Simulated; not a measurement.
# HfO2 (model cell, started as CdI2 type): heat capacity C_V against temperature, fitted and tested on a withheld row

System: HfO2 (model cell, started as CdI2 type), 1 Hf and 2 O in the cell, space group P-3m1. Cell as run: a = 3.219, b = 3.219, c = 5.219 Å, angles 90.0, 90.0, 120.0°, 3 atoms. From the study “HfO2 (model cell, started as CdI2 type): from the cell to its phonons”.

Method: DFT PBEsol, scalar-relativistic, plane waves, PAW. Settings shared by all rows: cutoff 420 eV, 9×9×4 k-mesh, 3×3×2 q-mesh, fixed occupations. The program's warnings: phonon interpolation lacks quadrupole term. Without the field, the optical modes at Γ span 276 to 549 cm⁻¹. With the macroscopic field of the longitudinal modes the top of the zone-centre spectrum lies at 637 cm⁻¹, against 549 cm⁻¹ without it. Spin-orbit coupling is left out, which can matter for the heavy elements here. The starting cell was built on a prototype and not taken from a measurement, so the phase need not exist. These are harmonic frequencies at zero temperature: anharmonic shifts, linewidths and thermal expansion are left out.

Harmonic thermodynamic functions per atom, from the density of states. Interpolated from a 3×3×2 q mesh.

Computed values, one withheld:

| temperature (K) | heat capacity C_V (J/mol-atom/K) |
| --- | --- |
| 0 | 0.00 |
| 50 | 4.05 |
| 100 | 7.53 |
| 200 | 14.72 |
| 300 | 19.02 |
| 400 | 21.22 |
| 500 | 22.43 |
| 600 | 23.14 |
| 700 | 23.60 |
| 800 | ? |
| 900 | 24.11 |
| 1000 | 24.26 |

Q: Choose a law, fit it, and give the withheld heat capacity C_V (temperature = 800 K).

**Law.** At high temperature the harmonic heat capacity approaches 3R as C_V = 3R (1 − Θ²/20T² + b/T⁴), a parabola in 1/T², with Θ the second-moment Debye temperature. Only rows above 0.85 × 3R are used. In symbols, C_V = c0 + c1 w + c2 w², w = 10⁴/T², with heat capacity C_V in J/mol-atom/K.

**Fit.** Least squares on 6 rows gives c0 = 24.929, c1 = -68.1662 and c2 = 141.202.

| temperature (K) | w | computed | fit | computed − fit |
| --- | --- | --- | --- | --- |
| 400 | 0.0625 | 21.22 | 21.220 | 0.000 |
| 500 | 0.04 | 22.43 | 22.428 | 0.002 |
| 600 | 0.027778 | 23.14 | 23.144 | -0.004 |
| 700 | 0.020408 | 23.60 | 23.597 | 0.003 |
| 900 | 0.012346 | 24.11 | 24.109 | 0.001 |
| 1000 | 0.01 | 24.26 | 24.261 | -0.001 |

The intercept, 24.93, stands against 3R = 24.94 J/(mol K). From the linear term, Θ = √(−20 × 10⁴ c1 / c0) = 740 K.

**Prediction.** At temperature = 800 K, w = 0.015625, so the law predicts 23.898 J/mol-atom/K. The computed value is 23.90 J/mol-atom/K, within one unit of its last digit of the prediction. The row lies between fitted rows, so this is an interpolation. The miss is of the size of the rounding of the printed values.

The run (DFPT phonons, PBEsol, HfO2, 3 atoms, k-mesh 9×9×4, cutoff 420 eV, q-mesh 3×3×2) took 93 s on 4 threads of Arm Neoverse V2, shared host.

[Hosts, paths, dates, database ids (printed as entryN), source tags and the programs' standing remarks are cut or masked in the printed files.]
